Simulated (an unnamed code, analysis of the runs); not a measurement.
# linear Sn chain: one bond drawn out, part 3 of 4

Wanted: the passage from contact to tunnelling in a linear Sn chain.

unnamed code; DFT PBE, plane waves, PAW; relaxation of a chain's period (the session's first sound run).

So far, conductance of the junction (G₀): step 4 (the open system, stretch of the bond -0.2 Å) 2.94; step 5 (stretch of the bond 0.3 Å) 2.84.

### Step 6. Landauer integrals

This step: Landauer integrals over the computed T(E), interpolated linearly between its energies (analysis of the runs above).

Conductance and thermopower are moments of T(E) over the thermal window; sliding the window along E stands for a gate that leaves T(E) rigid.

This step gave:

* conductance at 300 K, interpolated from T(E): 2.844 G₀
* thermopower at 300 K: -0.03796 μV/K
* Lorenz number over L0: 0.9979

T(E) held rigid; rough near sharp steps of T(E). Conductance at 300 K against shift of the leads' level:

| shift of the leads' level (eV) | conductance at 300 K (G₀) |
| --- | --- |
| -1.65 | 0.949 |
| -1.55 | 0.950 |
| -1.45 | 0.951 |
| -1.40 | 0.951 |
| -1.30 | 0.952 |
| -1.20 | 0.953 |
| -1.10 | 0.955 |
| -1.05 | 0.955 |
| -0.95 | 0.957 |
| -0.85 | 0.979 |
| -0.75 | 1.43 |
| -0.65 | 2.16 |
| -0.60 | 2.35 |
| -0.50 | 2.58 |
| -0.40 | 2.70 |
| -0.30 | 2.77 |
| -0.20 | 2.81 |
| -0.15 | 2.83 |
| -0.05 | 2.84 |
| 0.05 | 2.84 |
| 0.15 | 2.83 |
| 0.20 | 2.83 |
| 0.30 | 2.81 |
| 0.40 | 2.78 |
| 0.50 | 2.76 |
| 0.60 | 2.74 |
| 0.65 | 2.73 |
| 0.75 | 2.72 |
| 0.85 | 2.71 |
| 0.95 | 2.71 |
| 1.05 | 2.70 |
| 1.10 | 2.70 |
| 1.20 | 2.70 |
| 1.30 | 2.70 |
| 1.40 | 2.71 |
| 1.45 | 2.71 |
| 1.55 | 2.71 |
| 1.65 | 2.71 |

T(E) held rigid; rough near sharp steps of T(E). Thermopower at 300 K against shift of the leads' level:

| shift of the leads' level (eV) | thermopower at 300 K (μV/K) |
| --- | --- |
| -1.65 | -0.0540 |
| -1.55 | -0.0655 |
| -1.45 | -0.0753 |
| -1.40 | -0.0794 |
| -1.30 | -0.0857 |
| -1.20 | -0.0893 |
| -1.10 | -0.0902 |
| -1.05 | -0.0945 |
| -0.95 | -0.434 |
| -0.85 | -8.94 |
| -0.75 | -41.2 |
| -0.65 | -16.7 |
| -0.60 | -10.3 |
| -0.50 | -4.63 |
| -0.40 | -2.43 |
| -0.30 | -1.44 |
| -0.20 | -0.843 |
| -0.15 | -0.607 |
| -0.05 | -0.207 |
| 0.05 | 0.113 |
| 0.15 | 0.358 |
| 0.20 | 0.451 |
| 0.30 | 0.571 |
| 0.40 | 0.603 |
| 0.50 | 0.559 |
| 0.60 | 0.466 |
| 0.65 | 0.409 |
| 0.75 | 0.293 |
| 0.85 | 0.188 |
| 0.95 | 0.104 |
| 1.05 | 0.0426 |
| 1.10 | 0.0200 |
| 1.20 | -0.0119 |
| 1.30 | -0.0295 |
| 1.40 | -0.0364 |
| 1.45 | -0.0366 |
| 1.55 | -0.0310 |
| 1.65 | -0.0177 |

The two levels move by half the bias each and T(E) is held rigid. The current from the zero-bias T(E) by bias:

| bias (V) | current from the zero-bias T(E) (μA) |
| --- | --- |
| 0.000 | 0 |
| 0.100 | 22.0 |
| 0.200 | 44.0 |
| 0.300 | 66.0 |
| 0.400 | 87.9 |
| 0.500 | 110 |
| 0.600 | 131 |
| 0.700 | 153 |
| 0.800 | 174 |
| 0.900 | 195 |
| 1.000 | 216 |
| 1.100 | 237 |
| 1.200 | 257 |
| 1.300 | 276 |
| 1.400 | 295 |
| 1.500 | 311 |
| 1.600 | 327 |
| 1.700 | 341 |
| 1.800 | 355 |
| 1.900 | 370 |
| 2.000 | 384 |

By hand, Mott's formula: S = −(π²k²T/3e) d ln T/dE, and π²k²T/3e = 7.33 μV/K × eV at 300 K. The computed T is 2.84 at -0.075 eV and 2.84 at +0.065 eV, so d ln T/dE ≈ 0.00658 per eV and S ≈ -0.0483 μV/K, against -0.0380 from the integrals.

The thermopower is -0.0380 μV/K. The Lorenz ratio is 1.00, where the Wiedemann-Franz law gives 1. Moving the level by up to 0.1 eV either way gives -0.40 to 0.25 μV/K.

### Step 7. Transmission between the leads, stretch of the bond 0.7 Å

This step: DFT PBE, plane waves, PAW; transmission of a junction in a chain (unnamed code).

The bond is now opened by 0.7 Å, the other bonds kept.

The cell differs from the one that the last finished run ended in (c 33.749 → 34.149 Å).

File input.yaml:

```yaml
crystal:
  lattice:
    - [7.5, 0.0, 0.0]
    - [0.0, 7.5, 0.0]
    - [0.0, 0.0, 34.1493346034]
  atoms:
    - { symbol: Sn, position: [0.5, 0.5, 0.0] }
    - { symbol: Sn, position: [0.5, 0.5, 0.08162515] }
    - { symbol: Sn, position: [0.5, 0.5, 0.163250299] }
    - { symbol: Sn, position: [0.5, 0.5, 0.244875449] }
    - { symbol: Sn, position: [0.5, 0.5, 0.326500599] }
    - { symbol: Sn, position: [0.5, 0.5, 0.408125749] }
    - { symbol: Sn, position: [0.5, 0.5, 0.510249102] }
    - { symbol: Sn, position: [0.5, 0.5, 0.591874251] }
    - { symbol: Sn, position: [0.5, 0.5, 0.673499401] }
    - { symbol: Sn, position: [0.5, 0.5, 0.755124551] }
    - { symbol: Sn, position: [0.5, 0.5, 0.836749701] }
    - { symbol: Sn, position: [0.5, 0.5, 0.91837485] }
kpoints:
  mp_grid: { grid: [1, 1, 4] }
scf:
  occupations: { method: fermi_dirac, width: 0.05 }
hamiltonian:
  xc: pbe
output:
  transmission:
    e_range: [-2, 2]
    de: 0.035
    kmesh: [1, 1]
    reduced_basis: true
    leads: [[11, 0]]
  dos: { projected: true, e_range: [-4, 3] }
  write_potential: true
  write_density: true
  volumetric_format: npy
```

Started as:

```
> dft run input.yaml --threads 4 --pin off --max-ram 8192MiB --backend cpu --events-out ev --progress --plain --runs-dir out
```

Numbers of over 12 decimals in the logs are rounded to 6 here.

Log:

```text
[...]
Crystal: 12 atoms, lattice volume = 1920.900 Å³
Basis set: ecut = 420 eV, 37563 PW (Γ)
Bands: 101, of which v1, the nominal top of the filled ones, is band 84 counted from 1 (83 counted from 0)
Symmetry: 16 space group operations
[...]
k-points: 3 of 4
[...]
basis      : 497 plane waves across, 43 finite elements along
  points     : 1, standing for a mesh of 1 x 1
[...]
filled         : 2.7 meV under the level at which it is neutral
    channels       : 3.000000e0 a spin
[...]
junction   : crystal 0 to crystal 0, -0.70 to 30.67 Å
    transmission   : 2.197498e0 a spin
[...]
conductance    : 3.0195e14 S/m² at 300 K (3.0190e14 on every other energy)
[...]
resistance     : 8.9192e-4 Ω µm² beyond half of each lead's own
[key lines of the parts left out:]
SCF converged after 9 iterations
Free energy (F): -72273.663972 eV
Fermi energy:    -1.766072 eV
```

It took 43 s on 4 threads of Arm Neoverse V1, shared host; peak memory 3.1 GiB; 2.7 min of CPU time.

The transmission, one spin by energy, zero at the Fermi level:

| energy (eV) | transmission, one spin |
| --- | --- |
| -2.00 | 0.699 |
| -1.90 | 0.705 |
| -1.79 | 0.711 |
| -1.69 | 0.716 |
| -1.58 | 0.722 |
| -1.48 | 0.728 |
| -1.37 | 0.734 |
| -1.23 | 0.743 |
| -1.12 | 0.750 |
| -1.02 | 0.757 |
| -0.92 | 0.763 |
| -0.81 | 0.769 |
| -0.70 | 0.968 |
| -0.60 | 1.24 |
| -0.49 | 1.50 |
| -0.39 | 1.75 |
| -0.28 | 1.96 |
| -0.18 | 2.11 |
| -0.07 | 2.18 |
| -0.01 | 2.20 |
| 0.07 | 2.19 |
| 0.17 | 2.14 |
| 0.28 | 2.07 |
| 0.38 | 2.00 |
| 0.48 | 1.93 |
| 0.59 | 1.89 |
| 0.69 | 1.85 |
| 0.80 | 1.83 |
| 0.91 | 1.82 |
| 1.01 | 1.81 |
| 1.11 | 1.81 |
| 1.22 | 1.81 |
| 1.36 | 1.82 |
| 1.47 | 1.83 |
| 1.57 | 1.84 |
| 1.68 | 1.86 |
| 1.78 | 1.87 |
| 1.89 | 1.87 |
| 1.99 | 1.88 |

The conductance is 2.19 G₀, with 3 channels a spin open in the lead. The conductance is 0.77 times that of the last run that gave one. The lead's Hamiltonian steps by 18.9 meV, which the program lets pass, though it counts in the error estimate.

### Step 8. The open system, stretch of the bond 1.2 Å

The bond is now opened by 1.2 Å, the other bonds kept.

The cell differs from the one that the last finished run ended in (c 34.149 → 34.649 Å).

input.yaml, the sections that differ from step 7:

```yaml
crystal:
  lattice:
    - [7.5, 0.0, 0.0]
    - [0.0, 7.5, 0.0]
    - [0.0, 0.0, 34.6493346034]
  atoms:
    - { symbol: Sn, position: [0.5, 0.5, 0.0] }
    - { symbol: Sn, position: [0.5, 0.5, 0.080447275] }
    - { symbol: Sn, position: [0.5, 0.5, 0.16089455] }
    - { symbol: Sn, position: [0.5, 0.5, 0.241341825] }
    - { symbol: Sn, position: [0.5, 0.5, 0.3217891] }
    - { symbol: Sn, position: [0.5, 0.5, 0.402236375] }
    - { symbol: Sn, position: [0.5, 0.5, 0.51731635] }
    - { symbol: Sn, position: [0.5, 0.5, 0.597763625] }
    - { symbol: Sn, position: [0.5, 0.5, 0.6782109] }
    - { symbol: Sn, position: [0.5, 0.5, 0.758658175] }
    - { symbol: Sn, position: [0.5, 0.5, 0.83910545] }
    - { symbol: Sn, position: [0.5, 0.5, 0.919552725] }
# kpoints, scf, hamiltonian, output: as in step 7
```

Log:

```text
[...]
Crystal: 12 atoms, lattice volume = 1949.025 Å³
Basis set: ecut = 420 eV, 38195 PW (Γ)
Bands: 101, of which v1, the nominal top of the filled ones, is band 84 counted from 1 (83 counted from 0)
Symmetry: 16 space group operations
[...]
k-points: 3 of 4
[...]
basis      : 497 plane waves across, 44 finite elements along
  points     : 1, standing for a mesh of 1 x 1
[...]
filled         : 1.7 meV over the level at which it is neutral
    channels       : 3.000000e0 a spin
[...]
junction   : crystal 0 to crystal 0, -0.70 to 31.17 Å
    transmission   : 1.165520e0 a spin
[...]
conductance    : 1.5975e14 S/m² at 300 K (1.5970e14 on every other energy)
[...]
resistance     : 3.8400e-3 Ω µm² beyond half of each lead's own
[key lines of the parts left out:]
SCF converged after 10 iterations
Free energy (F): -72273.466471 eV
Fermi energy:    -1.789351 eV
```

Elapsed: 52 s, on 4 threads; peak memory 3.1 GiB.

The conductance is 1.16 G₀, with 3 channels a spin open in the lead. The conductance is 0.53 times that of the last run that gave one. The lead's Hamiltonian steps by 21.0 meV, which the program lets pass, though it counts in the error estimate.

### Step 9. The open system, stretch of the bond 1.8 Å

The bond is now opened by 1.8 Å, the other bonds kept.

The cell differs from the one that the last finished run ended in (c 34.649 → 35.249 Å).

File input.yaml:

```yaml
crystal:
  lattice:
    - [7.5, 0.0, 0.0]
    - [0.0, 7.5, 0.0]
    - [0.0, 0.0, 35.2493346034]
  atoms:
    - { symbol: Sn, position: [0.5, 0.5, 0.0] }
    - { symbol: Sn, position: [0.5, 0.5, 0.079077934] }
    - { symbol: Sn, position: [0.5, 0.5, 0.158155868] }
    - { symbol: Sn, position: [0.5, 0.5, 0.237233802] }
    - { symbol: Sn, position: [0.5, 0.5, 0.316311735] }
    - { symbol: Sn, position: [0.5, 0.5, 0.395389669] }
    - { symbol: Sn, position: [0.5, 0.5, 0.525532397] }
    - { symbol: Sn, position: [0.5, 0.5, 0.604610331] }
    - { symbol: Sn, position: [0.5, 0.5, 0.683688265] }
    - { symbol: Sn, position: [0.5, 0.5, 0.762766198] }
    - { symbol: Sn, position: [0.5, 0.5, 0.841844132] }
    - { symbol: Sn, position: [0.5, 0.5, 0.920922066] }
kpoints:
  mp_grid: { grid: [1, 1, 4] }
scf:
  occupations: { method: fermi_dirac, width: 0.05 }
hamiltonian:
  xc: pbe
output:
  transmission:
    e_range: [-2, 2]
    de: 0.035
    kmesh: [1, 1]
    reduced_basis: true
    leads: [[11, 0]]
  dos: { projected: true, e_range: [-4, 3] }
  write_potential: true
  write_density: true
  volumetric_format: npy
  elf: true
```

Log:

```text
[...]
Crystal: 12 atoms, lattice volume = 1982.775 Å³
Basis set: ecut = 420 eV, 38813 PW (Γ)
Bands: 101, of which v1, the nominal top of the filled ones, is band 84 counted from 1 (83 counted from 0)
Symmetry: 16 space group operations
[...]
k-points: 3 of 4
[...]
basis      : 497 plane waves across, 44 finite elements along
  points     : 1, standing for a mesh of 1 x 1
[...]
filled         : 3.1 meV over the level at which it is neutral
    channels       : 3.000000e0 a spin
[...]
junction   : crystal 0 to crystal 0, -0.70 to 31.77 Å
    transmission   : 4.001088e-1 a spin
[...]
conductance    : 5.4845e13 S/m² at 300 K (5.4832e13 on every other energy)
[...]
resistance     : 1.5813e-2 Ω µm² beyond half of each lead's own
[key lines of the parts left out:]
SCF converged after 11 iterations
Free energy (F): -72273.355320 eV
Fermi energy:    -1.819947 eV
```

Run time: 55 s. Hardware: 4 threads; peak memory 3.2 GiB; 3.4 min of CPU time.

The conductance is 0.398 G₀, with 3 channels a spin open in the lead. The conductance is 0.34 times that of the last run that gave one. The lead's Hamiltonian steps by 22.9 meV, which the program lets pass, though it counts in the error estimate.

### Step 10. Conductance and thermopower from T(E)

This step: Landauer integrals over the computed T(E), interpolated linearly between its energies (analysis of the runs above).

Numbers from this step:

* conductance at 300 K, interpolated from T(E): 0.3979 G₀
* thermopower at 300 K: -1.602 μV/K
* Lorenz number over L0: 0.9818

T(E) held rigid; rough near sharp steps of T(E). Conductance at 300 K against shift of the leads' level:

| shift of the leads' level (eV) | conductance at 300 K (G₀) |
| --- | --- |
| -1.6 | 0.110 |
| -1.4 | 0.121 |
| -1.2 | 0.134 |
| -1.0 | 0.147 |
| -0.8 | 0.162 |
| -0.6 | 0.197 |
| -0.4 | 0.254 |
| -0.2 | 0.340 |
| 0.0 | 0.398 |
| 0.2 | 0.386 |
| 0.4 | 0.362 |
| 0.6 | 0.355 |
| 0.8 | 0.360 |
| 1.0 | 0.374 |
| 1.2 | 0.394 |
| 1.4 | 0.418 |
| 1.6 | 0.447 |

T(E) held rigid; rough near sharp steps of T(E). Thermopower at 300 K against shift of the leads' level:

shift of the leads' level (eV), thermopower at 300 K (μV/K) and a bar from the least value:
```
    -1.65       -3.6 ################
    -1.55       -3.6 ################
    -1.45       -3.6 ################
    -1.40       -3.6 ################
    -1.30       -3.6 ################
    -1.20       -3.6 ################
    -1.10       -3.6 ################
    -1.05       -3.5 ################
    -0.95       -3.5 #################
    -0.85       -3.8 ################
    -0.75       -6.5 ##########
    -0.65       -7.8 #######
    -0.60       -8.2 ######
    -0.50       -9.3 ###
    -0.40      -10.5 #
    -0.30      -10.9 
    -0.20       -9.4 ###
    -0.15       -7.8 #######
    -0.05       -3.6 ################
     0.05        0.1 #########################
     0.15        2.2 #############################
     0.20        2.6 ##############################
     0.30        2.4 ##############################
     0.40        1.6 ############################
     0.50        0.8 ##########################
     0.60        0.0 ########################
     0.65       -0.3 ########################
     0.75       -0.8 ######################
     0.85       -1.2 ######################
     0.95       -1.5 #####################
     1.05       -1.8 ####################
     1.10       -1.9 ####################
     1.20       -2.0 ####################
     1.30       -2.2 ###################
     1.40       -2.3 ###################
     1.45       -2.4 ###################
     1.55       -2.5 ###################
     1.65       -2.5 ###################
```

The two levels move by half the bias each and T(E) is held rigid. Current from the zero-bias T(E) against bias:

| bias (V) | current from the zero-bias T(E) (μA) |
| --- | --- |
| 0.000 | 0 |
| 0.100 | 3.08 |
| 0.200 | 6.11 |
| 0.300 | 9.08 |
| 0.400 | 11.9 |
| 0.500 | 14.7 |
| 0.600 | 17.3 |
| 0.700 | 19.9 |
| 0.800 | 22.3 |
| 0.900 | 24.7 |
| 1.000 | 26.9 |
| 1.100 | 29.1 |
| 1.200 | 31.3 |
| 1.300 | 33.4 |
| 1.400 | 35.5 |
| 1.500 | 37.6 |
| 1.600 | 39.6 |
| 1.700 | 41.6 |
| 1.800 | 43.6 |
| 1.900 | 45.6 |
| 2.000 | 47.7 |

The thermopower is -1.60 μV/K. The Lorenz ratio is 0.98, where the Wiedemann-Franz law gives 1. Moving the level by up to 0.1 eV either way gives -5.8 to 1.4 μV/K.

### Step 11. Transmission between the leads, stretch of the bond 2.5 Å

This step: DFT PBE, plane waves, PAW; transmission of a junction in a chain (unnamed code).

The bond is now opened by 2.5 Å, the other bonds kept.

The cell differs from the one that the last finished run ended in (c 35.249 → 35.949 Å).

File input.yaml:

```yaml
crystal:
  lattice:
    - [7.5, 0.0, 0.0]
    - [0.0, 7.5, 0.0]
    - [0.0, 0.0, 35.9493346034]
  atoms:
    - { symbol: Sn, position: [0.5, 0.5, 0.0] }
    - { symbol: Sn, position: [0.5, 0.5, 0.07753814] }
    - { symbol: Sn, position: [0.5, 0.5, 0.155076281] }
    - { symbol: Sn, position: [0.5, 0.5, 0.232614421] }
    - { symbol: Sn, position: [0.5, 0.5, 0.310152561] }
    - { symbol: Sn, position: [0.5, 0.5, 0.387690702] }
    - { symbol: Sn, position: [0.5, 0.5, 0.534771158] }
    - { symbol: Sn, position: [0.5, 0.5, 0.612309298] }
    - { symbol: Sn, position: [0.5, 0.5, 0.689847439] }
    - { symbol: Sn, position: [0.5, 0.5, 0.767385579] }
    - { symbol: Sn, position: [0.5, 0.5, 0.844923719] }
    - { symbol: Sn, position: [0.5, 0.5, 0.92246186] }
kpoints:
  mp_grid: { grid: [1, 1, 4] }
scf:
  occupations: { method: fermi_dirac, width: 0.05 }
hamiltonian:
  xc: pbe
output:
  transmission:
    e_range: [-2, 2]
    de: 0.035
    kmesh: [1, 1]
    reduced_basis: true
    leads: [[11, 0]]
  dos: { projected: true, e_range: [-4, 3] }
  write_potential: true
  write_density: true
  volumetric_format: npy
```

Log:

```text
[...]
Crystal: 12 atoms, lattice volume = 2022.150 Å³
Basis set: ecut = 420 eV, 39529 PW (Γ)
Bands: 101, of which v1, the nominal top of the filled ones, is band 84 counted from 1 (83 counted from 0)
Symmetry: 16 space group operations
[...]
k-points: 3 of 4
[...]
basis      : 497 plane waves across, 45 finite elements along
  points     : 1, standing for a mesh of 1 x 1
[...]
filled         : 2.8 meV over the level at which it is neutral
    channels       : 3.000000e0 a spin
[...]
junction   : crystal 0 to crystal 0, -0.70 to 32.47 Å
    transmission   : 9.687244e-2 a spin
[...]
conductance    : 1.3310e13 S/m² at 300 K (1.3309e13 on every other energy)
[...]
resistance     : 7.2713e-2 Ω µm² beyond half of each lead's own
[key lines of the parts left out:]
SCF converged after 12 iterations
Free energy (F): -72273.310149 eV
Fermi energy:    -1.856939 eV
```

Wall time 57 s (4 threads); peak memory 3.2 GiB.

The transmission, one spin by energy, zero at the Fermi level:

| energy (eV) | transmission, one spin |
| --- | --- |
| -2.00 | 0.0167 |
| -1.90 | 0.0181 |
| -1.79 | 0.0195 |
| -1.69 | 0.0210 |
| -1.58 | 0.0225 |
| -1.48 | 0.0243 |
| -1.37 | 0.0261 |
| -1.23 | 0.0289 |
| -1.12 | 0.0311 |
| -1.02 | 0.0335 |
| -0.92 | 0.0361 |
| -0.81 | 0.0388 |
| -0.70 | 0.0428 |
| -0.60 | 0.0478 |
| -0.49 | 0.0540 |
| -0.39 | 0.0617 |
| -0.28 | 0.0716 |
| -0.18 | 0.0829 |
| -0.07 | 0.0927 |
| -0.01 | 0.0969 |
| 0.07 | 0.0989 |
| 0.17 | 0.0994 |
| 0.28 | 0.0993 |
| 0.38 | 0.0999 |
| 0.48 | 0.102 |
| 0.59 | 0.105 |
| 0.69 | 0.108 |
| 0.80 | 0.113 |
| 0.91 | 0.119 |
| 1.01 | 0.125 |
| 1.11 | 0.132 |
| 1.22 | 0.139 |
| 1.36 | 0.151 |
| 1.47 | 0.160 |
| 1.57 | 0.171 |
| 1.68 | 0.183 |
| 1.78 | 0.196 |
| 1.89 | 0.209 |
| 1.99 | 0.224 |

The conductance is 0.0966 G₀, with 3 channels a spin open in the lead. The conductance is 0.24 times that of the last run that gave one. The lead's Hamiltonian steps by 24.0 meV, which the program lets pass, though it counts in the error estimate.

### Step 12. Transmission between the leads, stretch of the bond 3.3 Å

The bond is now opened by 3.3 Å, the other bonds kept.

The cell differs from the one that the last finished run ended in (c 35.949 → 36.749 Å).

input.yaml, the sections that differ from step 11:

```yaml
crystal:
  lattice:
    - [7.5, 0.0, 0.0]
    - [0.0, 7.5, 0.0]
    - [0.0, 0.0, 36.7493346034]
  atoms:
    - { symbol: Sn, position: [0.5, 0.5, 0.0] }
    - { symbol: Sn, position: [0.5, 0.5, 0.075850205] }
    - { symbol: Sn, position: [0.5, 0.5, 0.151700409] }
    - { symbol: Sn, position: [0.5, 0.5, 0.227550614] }
    - { symbol: Sn, position: [0.5, 0.5, 0.303400819] }
    - { symbol: Sn, position: [0.5, 0.5, 0.379251023] }
    - { symbol: Sn, position: [0.5, 0.5, 0.544898772] }
    - { symbol: Sn, position: [0.5, 0.5, 0.620748977] }
    - { symbol: Sn, position: [0.5, 0.5, 0.696599181] }
    - { symbol: Sn, position: [0.5, 0.5, 0.772449386] }
    - { symbol: Sn, position: [0.5, 0.5, 0.848299591] }
    - { symbol: Sn, position: [0.5, 0.5, 0.924149795] }
# kpoints, scf, hamiltonian, output: as in step 11
```

Log:

```text
[...]
Crystal: 12 atoms, lattice volume = 2067.150 Å³
Basis set: ecut = 420 eV, 40459 PW (Γ)
Bands: 101, of which v1, the nominal top of the filled ones, is band 84 counted from 1 (83 counted from 0)
Symmetry: 16 space group operations
[...]
k-points: 3 of 4
[...]
basis      : 497 plane waves across, 46 finite elements along
  points     : 1, standing for a mesh of 1 x 1
[...]
filled         : 2.5 meV over the level at which it is neutral
    channels       : 3.000000e0 a spin
[...]
junction   : crystal 0 to crystal 0, -0.70 to 33.27 Å
    transmission   : 1.834275e-2 a spin
[...]
conductance    : 2.5278e12 S/m² at 300 K (2.5284e12 on every other energy)
[...]
resistance     : 3.9318e-1 Ω µm² beyond half of each lead's own
[key lines of the parts left out:]
SCF converged after 12 iterations
Free energy (F): -72273.294798 eV
Fermi energy:    -1.899533 eV
```

It took 52 s on 4 threads; peak memory 3.3 GiB; 3.3 min of CPU time.

The conductance is 0.0184 G₀, with 3 channels a spin open in the lead. The conductance is 0.19 times that of the last run that gave one. The lead's Hamiltonian steps by 24.4 meV, which the program lets pass, though it counts in the error estimate.

[end of part 3 of 4]

[Logs are printed without paths, hosts, clocks, repeated set-up lines and the standing remarks that a program may print on its own settings, such as how far it seeks lower states.]

[Hosts, paths, dates, database ids (printed as entryN), source tags and the programs' standing remarks are cut or masked in the printed files.]
